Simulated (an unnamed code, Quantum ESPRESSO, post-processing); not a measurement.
# F-AlN-H chair, 1 layer in a field-effect set-up, part 4 of 7

How rigid are the bands of F-AlN-H chair, 1 layer under field-effect doping?

Quantum ESPRESSO 7.5; plane-wave DFT, LDA, GBRV ultrasoft pseudopotentials; geometry by the unnamed code with PAW datasets.

So far. Step 3 (Self-consistent run: neutral sheet, no gate): The run needed 22 iterations to bring the estimated error under 1e-07 Ry. Step 6 (Band structure: neutral sheet, no gate): Along this path the valence top lies at Γ and the conduction bottom at Γ.

## Step 7: SCF with pw.x: charge -0.0348 e against a gate

gate = .true. adds a charged plate at zgate that balances tot_charge; a barrier (block_1 to block_2, block_height) keeps the electrons off it, and dipfield leaves the far side free of field. Negative tot_charge adds electrons. The total energies that the log prints beside a gate are not used here.

g1.in

```
&control
  prefix = 'g1'
  outdir = './out'
  pseudo_dir = './pseudo'
  calculation = 'scf'
  tprnfor = .true.
  tefield = .true.
  dipfield = .true.
  gate = .true.
/
&system
  ibrav = 0
  nat = 4
  ntyp = 4
  ecutwfc = 40
  ecutrho = 200
  occupations = 'smearing'
  smearing = 'fd'
  degauss = 0.004
  edir = 3
  emaxpos = 0.215987
  eopreg = 0.01
  eamp = 0.0
  zgate = 0.227987
  block = .true.
  block_1 = 0.149371
  block_2 = 0.306604
  block_height = 2.0
  tot_charge = -0.0348
  nbnd = 14
/
&electrons
  conv_thr = 1e-07
  mixing_beta = 0.4
  electron_maxstep = 120
  mixing_mode = 'local-TF'
  startingpot = 'file'
/
ATOMIC_SPECIES
  H   1.0080  h_lda_v1.4.uspp.F.UPF
  N   14.0070  n_lda_v1.2.uspp.F.UPF
  Al  26.9815  al_lda_v1.uspp.F.UPF
  F   18.9984  f_lda_v1.4.uspp.F.UPF
CELL_PARAMETERS angstrom
  3.16612095792752 0.00000000000000 -0.00000000000000
  -1.58306047896376 2.74194118101956 0.00000000000000
  -0.00000000000000 -0.00000000000000 25.44000000000000
ATOMIC_POSITIONS crystal
  H   0.666666666667 0.333333333333 0.433239216250
  N   0.666666666667 0.333333333333 0.473633002395
  Al  0.333333333333 0.666666666667 0.499509576585
  F   0.333333333333 0.666666666667 0.563743990870
K_POINTS automatic
  12 12 1 0 0 0
```

The run is started by

```bash
$ cp -r out/g0.save out/g1.save
$ OMP_NUM_THREADS=1 mpirun -n 4 pw.x -nk 4 -in g1.in > g1.out
```

The log of the run:

```text
[banner, memory and clock lines left out]
Program PWSCF v.7.5 starts
[citation notice left out]

[...]
Message from routine setup:
[...]
bravais-lattice index     =            0
     lattice parameter (alat)  =       5.9831  a.u.
     unit-cell volume          =    1490.3880 (a.u.)^3
     number of atoms/cell      =            4
     number of atomic types    =            4
     number of electrons       =        16.03
     number of Kohn-Sham states=           14
     kinetic-energy cutoff     =      40.0000  Ry
     charge density cutoff     =     200.0000  Ry
     scf convergence threshold =      1.0E-07
     mixing beta               =       0.4000
     number of iterations used =            8  local-TF  mixing
     Exchange-correlation=  SLA  PZ   NOGX NOGC
                           (   1   1   0   0   0   0   0)

[...]
PseudoPot. # 1 for H  read from file:
     ./pseudo/h_lda_v1.4.uspp.F.UPF
     Pseudo is Ultrasoft, Zval =  1.0
     Generated by new atomic code, or converted to UPF format
     Using radial grid of  615 points,  2 beta functions with:
                l(1) =   0
                l(2) =   0
     Q(r) pseudized with  8 coefficients,  rinner =    0.700

     PseudoPot. # 2 for N  read from file:
     ./pseudo/n_lda_v1.2.uspp.F.UPF
     Pseudo is Ultrasoft + core correction, Zval =  5.0
     Generated by new atomic code, or converted to UPF format
     Using radial grid of  729 points,  4 beta functions with:
                l(1) =   0
                l(2) =   0
                l(3) =   1
                l(4) =   1
     Q(r) pseudized with  8 coefficients,  rinner =    0.900   0.900   0.900

     PseudoPot. # 3 for Al read from file:
     ./pseudo/al_lda_v1.uspp.F.UPF
     Pseudo is Ultrasoft + core correction, Zval =  3.0
     Generated by new atomic code, or converted to UPF format
     Using radial grid of  893 points,  3 beta functions with:
                l(1) =   0
                l(2) =   1
                l(3) =   2
     Q(r) pseudized with  8 coefficients,  rinner =    0.900   0.900   0.900
                                                       0.900   0.900

     PseudoPot. # 4 for F  read from file:
     ./pseudo/f_lda_v1.4.uspp.F.UPF
     Pseudo is Ultrasoft, Zval =  7.0
     Generated by new atomic code, or converted to UPF format
     Using radial grid of  799 points,  4 beta functions with:
                l(1) =   0
                l(2) =   0
                l(3) =   1
                l(4) =   1
     Q(r) pseudized with  8 coefficients,  rinner =    0.950   0.950   0.950

     atomic species   valence    mass     pseudopotential
     H                 1.00     1.00800     H ( 1.00)
     N                 5.00    14.00700     N ( 1.00)
     Al                3.00    26.98150     Al( 1.00)
     F                 7.00    18.99840     F ( 1.00)

      6 Sym. Ops. (no inversion) found

                                    s                        frac. trans.

      isym =  1     identity

 cryst.   s( 1) = (     1          0          0      )
                  (     0          1          0      )
                  (     0          0          1      )

 cart.    s( 1) = (  1.0000000  0.0000000  0.0000000 )
                  (  0.0000000  1.0000000  0.0000000 )
                  (  0.0000000  0.0000000  1.0000000 )

      isym =  2     120 deg rotation - cryst. axis [0,0,1]

 cryst.   s( 2) = (     0          1          0      )
                  (    -1         -1          0      )
                  (     0          0          1      )

 cart.    s( 2) = ( -0.5000000 -0.8660254  0.0000000 )
                  (  0.8660254 -0.5000000  0.0000000 )
                  (  0.0000000  0.0000000  1.0000000 )

      isym =  3     120 deg rotation - cryst. axis [0,0,-1]

 cryst.   s( 3) = (    -1         -1          0      )
                  (     1          0          0      )
                  (     0          0          1      )

 cart.    s( 3) = ( -0.5000000  0.8660254  0.0000000 )
                  ( -0.8660254 -0.5000000  0.0000000 )
                  (  0.0000000  0.0000000  1.0000000 )

      isym =  4     inv. 180 deg rotation - cart. axis [1,0,0]

 cryst.   s( 4) = (    -1          0          0      )
                  (     1          1          0      )
                  (     0          0          1      )

 cart.    s( 4) = ( -1.0000000  0.0000000  0.0000000 )
                  (  0.0000000  1.0000000  0.0000000 )
                  (  0.0000000  0.0000000  1.0000000 )

      isym =  5     inv. 180 deg rotation - cryst. axis [0,1,0]

 cryst.   s( 5) = (     1          1          0      )
                  (     0         -1          0      )
                  (     0          0          1      )

 cart.    s( 5) = (  0.5000000  0.8660254  0.0000000 )
                  (  0.8660254 -0.5000000  0.0000000 )
                  (  0.0000000  0.0000000  1.0000000 )

      isym =  6     inv. 180 deg rotation - cryst. axis [1,1,0]

 cryst.   s( 6) = (     0         -1          0      )
                  (    -1          0          0      )
                  (     0          0          1      )

 cart.    s( 6) = (  0.5000000 -0.8660254  0.0000000 )
                  ( -0.8660254 -0.5000000  0.0000000 )
                  (  0.0000000  0.0000000  1.0000000 )

[...]
number of k points=    19  Fermi-Dirac smearing, width (Ry)=  0.0040
[...]
Dense  grid:    71455 G-vectors     FFT dimensions: (  27,  27, 225)

     Smooth grid:    50593 G-vectors     FFT dimensions: (  25,  25, 200)

[...]
[...]
------------------
[...]
negative rho (up, down):  4.573E-03 0.000E+00

[...]
Dipole               -0.8508 Ry au,         -2.1626 Debye
[...]
total energy              =     -78.60412895 Ry
     estimated scf accuracy    <       0.00021014 Ry

[...]
iteration # 11     ecut=    40.00 Ry     beta= 0.40
[...]
[...]
------------------
[...]
negative rho (up, down):  9.506E-04 0.000E+00

[...]
Dipole               -0.9292 Ry au,         -2.3617 Debye
[...]
total energy              =     -78.60395987 Ry
     estimated scf accuracy    <       0.00000797 Ry

     iteration # 12     ecut=    40.00 Ry     beta= 0.40
[...]
[...]
------------------
[...]
negative rho (up, down):  6.380E-04 0.000E+00

[...]
Dipole               -0.9312 Ry au,         -2.3669 Debye
[...]
total energy              =     -78.60395890 Ry
     estimated scf accuracy    <       0.00000140 Ry

     iteration # 13     ecut=    40.00 Ry     beta= 0.40
[...]
[...]
------------------
[...]
negative rho (up, down):  5.542E-04 0.000E+00

[...]
Dipole               -0.9310 Ry au,         -2.3664 Debye
[...]
total energy              =     -78.60395878 Ry
     estimated scf accuracy    <       0.00000073 Ry

     iteration # 14     ecut=    40.00 Ry     beta= 0.40
[...]
[...]
------------------
[...]
negative rho (up, down):  5.241E-04 0.000E+00

[...]
Dipole               -0.9312 Ry au,         -2.3669 Debye
[...]
End of self-consistent calculation

          k = 0.0000 0.0000 0.0000 (  6277 PWs)   bands (ev):

   -27.0925 -22.1739 -13.1926  -9.2623  -8.0556  -8.0556  -7.5982  -7.5982
    -4.8359  -1.8226   0.0708   1.4520   4.5281   4.5283

     occupation numbers
     1.0000   1.0000   1.0000   1.0000   1.0000   1.0000   1.0000   1.0000
     0.9135   0.0000   0.0000   0.0000   0.0000   0.0000

          k = 0.0000 0.0962 0.0000 (  6291 PWs)   bands (ev):

   -27.0802 -22.1184 -13.1439  -9.2892  -8.3600  -8.1288  -7.7256  -7.6043
    -4.6518  -1.5251   0.1533   1.5342   3.7857   4.0921

     occupation numbers
     1.0000   1.0000   1.0000   1.0000   1.0000   1.0000   1.0000   1.0000
     0.2640   0.0000   0.0000   0.0000   0.0000   0.0000

[...]
the Fermi energy is    -4.7076 ev

!    total energy              =     -78.60395900 Ry
     estimated scf accuracy    <       0.00000004 Ry
     smearing contrib. (-TS)   =      -0.00021230 Ry
     internal energy E=F+TS    =     -78.60374669 Ry

     The total energy is F=E-TS. E is the sum of the following terms:
     one-electron contribution =    -613.01449441 Ry
     hartree contribution      =     310.90815248 Ry
     xc contribution           =     -19.51252441 Ry
     ewald contribution        =     245.20391391 Ry
     electric field correction =       0.00731149 Ry
     gate field correction     =      -2.19610575 Ry

     convergence has been achieved in  14 iterations

     negative rho (up, down):  5.241E-04 0.000E+00

     Forces acting on atoms (cartesian axes, Ry/au):

     atom    1 type  1   force =     0.00000000    0.00000000   -0.01533667
     atom    2 type  2   force =     0.00000000    0.00000000    0.02660776
     atom    3 type  3   force =    -0.00000000   -0.00000000    0.00298451
     atom    4 type  4   force =     0.00000000    0.00000000   -0.01425560
     The non-local contrib.  to forces
     atom    1 type  1   force =     0.00000000   -0.00000000    0.20345637
     atom    2 type  2   force =     0.00000000   -0.00000000   -0.66797737
     atom    3 type  3   force =     0.00000000    0.00000000   -0.17419560
     atom    4 type  4   force =     0.00000000   -0.00000000   -1.93390703
     The ionic contribution  to forces
     atom    1 type  1   force =    -0.00000000    0.00000000   -6.48019878
     atom    2 type  2   force =    -0.00000000    0.00000000  -11.25104090
     atom    3 type  3   force =     0.00000000   -0.00000000   -4.51616067
     atom    4 type  4   force =     0.00000000   -0.00000000   22.24740036
     The local contribution  to forces
     atom    1 type  1   force =    -0.00000000    0.00000000    6.23738665
     atom    2 type  2   force =    -0.00000000    0.00000000   11.82719118
     atom    3 type  3   force =    -0.00000000    0.00000000    4.59854375
     atom    4 type  4   force =     0.00000000   -0.00000000  -20.46954280
     The core correction contribution to forces
     atom    1 type  1   force =     0.00000000    0.00000000    0.00000000
     atom    2 type  2   force =    -0.00000000    0.00000000    0.00420380
     atom    3 type  3   force =    -0.00000000    0.00000000    0.02847965
     atom    4 type  4   force =     0.00000000    0.00000000    0.00000000
     The Hubbard contrib.    to forces
     atom    1 type  1   force =     0.00000000    0.00000000    0.00000000
     atom    2 type  2   force =     0.00000000    0.00000000    0.00000000
     atom    3 type  3   force =     0.00000000    0.00000000    0.00000000
     atom    4 type  4   force =     0.00000000    0.00000000    0.00000000
     The SCF correction term to forces
     atom    1 type  1   force =     0.00000000    0.00000000   -0.00000136
     atom    2 type  2   force =     0.00000000   -0.00000000   -0.00016609
     atom    3 type  3   force =    -0.00000000   -0.00000001   -0.00013151
     atom    4 type  4   force =     0.00000002    0.00000001   -0.00056585

     Gate contribution to forces:
     atom    1 type  1   force =     0.00000000    0.00000000    0.00831546
     atom    2 type  2   force =     0.00000000    0.00000000    0.03587933
     atom    3 type  3   force =     0.00000000    0.00000000    0.01933750
     atom    4 type  4   force =     0.00000000    0.00000000    0.03243551

     Total force =     0.033990     Total SCF correction =     0.000604

[...]
```

This step gave:

| Item | Value |
| --- | --- |
| Fermi energy | -4.708 eV |

The run needed 14 iterations to bring the estimated error under 1e-07 Ry.

## Step 8: Valence density

g1.rho.in

```
&inputpp
  prefix = 'g1'
  outdir = './out'
  filplot = 'g1.rho.dat'
  plot_num = 0
/
```

The run is started by

```bash
$ OMP_NUM_THREADS=1 mpirun -n 4 pp.x -in g1.rho.in > g1.rho.out
```

Numbers from this step:

| Item | Value |
| --- | --- |
| electrons by integration | 16.03 e |

The density integrates to 16.035 electrons, as the 16.03 of the input ask.

## Step 9: Electrostatic potential

The potential should show the barrier, the kink at the plate, the step of the dipole correction and a flat far side.

g1.pot.in

```
&inputpp
  prefix = 'g1'
  outdir = './out'
  filplot = 'g1.pot.dat'
  plot_num = 11
/
```

The run is started by

```bash
$ OMP_NUM_THREADS=1 mpirun -n 4 pp.x -in g1.pot.in > g1.pot.out
```

The log of the run:

```text
[banner, memory and clock lines left out]
Program POST-PROC v.7.5 starts
[citation notice left out]

[...]
./out/g1.save/

[...]
negative rho (up, down):  5.241E-04 0.000E+00

     Adding external electric field

     Computed dipole along edir(3) :
        Dipole               -0.9312 Ry au,         -2.3669 Debye
        Dipole field         -0.0079 Ry au,

        Potential amp.        0.7474 Ry
        Total length         47.5939 bohr

     Calling punch_plot, plot_num =  11

     Adding external electric field

     Computed dipole along edir(3) :
        Dipole               -0.9312 Ry au,         -2.3669 Debye
        Dipole field         -0.0079 Ry au,

        Potential amp.        0.7474 Ry
        Total length         47.5939 bohr

     Writing data to file  g1.pot.dat
     Message from routine chdens:
     namelist plot not found or invalid, exiting
```

Hardware: 4 MPI ranks.

Electrostatic potential energy of an electron, with the sawtooth; zero at the Fermi level. Potential energy, planar mean against z:

z (Å), potential energy, planar mean (eV) and a bar from the least value:
```
        0        8.8 #############
        1        8.8 #############
        2        8.8 #############
        3        8.8 #############
        4       29.6 ##########################
        5       36.1 ##############################
        6       25.9 ########################
        7       26.7 ########################
        8        0.2 ########
        9        0.8 ########
       10        1.2 ########
       11       -0.7 #######
       12      -12.3 
       13       -9.3 ##
       14        0.6 ########
       15        7.4 ############
       16        8.8 #############
       17        8.8 #############
       18        8.8 #############
       19        8.8 #############
       20        8.8 #############
       21        8.8 #############
       22        8.8 #############
       23        8.8 #############
       24        8.8 #############
       25        8.8 #############
```

## Step 10: Induced charge

The planar mean oscillates, so the rows of the table below give means over windows of 1 Å about each position, cut where the curve ends. Its maxima inside the range that stand out by 2 % of the span (Å: e/Å³): 10.2: 0.00197, 11.8: 2.0e-4, 13.2: 4.9e-5. Its minima: 11.4: 4.4e-5, 12.3: -3.0e-4, 14.4: -5.2e-5.

Planar mean against z; means over each step:

z (Å), planar mean (e/Å³) and a bar from the least value:
```
        6    0.00000 #
        7    0.00000 #
        8    0.00026 #####
        9    0.00114 ##################
       10    0.00187 ##############################
       11    0.00077 #############
       12   -0.00001 
       13   -0.00004 
       14    0.00001 #
       15    0.00001 #
       16    0.00000 #
       17    0.00000 #
```

The running integral, electrons below z by z:

z (Å), running integral, electrons below z (e/Å²) and a bar:
```
        7    0.00000 
        8    0.00007 #
        9    0.00077 ######
       10    0.00243 ##################
       11    0.00395 #############################
       12    0.00412 ##############################
       13    0.00397 #############################
       14    0.00401 #############################
       15    0.00400 #############################
       16    0.00401 #############################
       17    0.00401 #############################
       18    0.00401 #############################
       19    0.00401 #############################
       20    0.00401 #############################
       21    0.00401 #############################
       22    0.00401 #############################
       23    0.00401 #############################
       24    0.00401 #############################
       25    0.00401 #############################
```

(Continued in part 5 of 7.)

[Logs are printed without paths, hosts, clocks, repeated set-up lines and the standing remarks that a program may print on its own settings, such as how far it seeks lower states.]

[Hosts, paths, dates, database ids (printed as entryN), source tags and the programs' standing remarks are cut or masked in the printed files.]

[Maps of the electrostatic potential energy from the unnamed code leave out the sawtooth potential of an applied field or a dipole correction, so their vacuum need not be flat; planar profiles and work functions include it.]
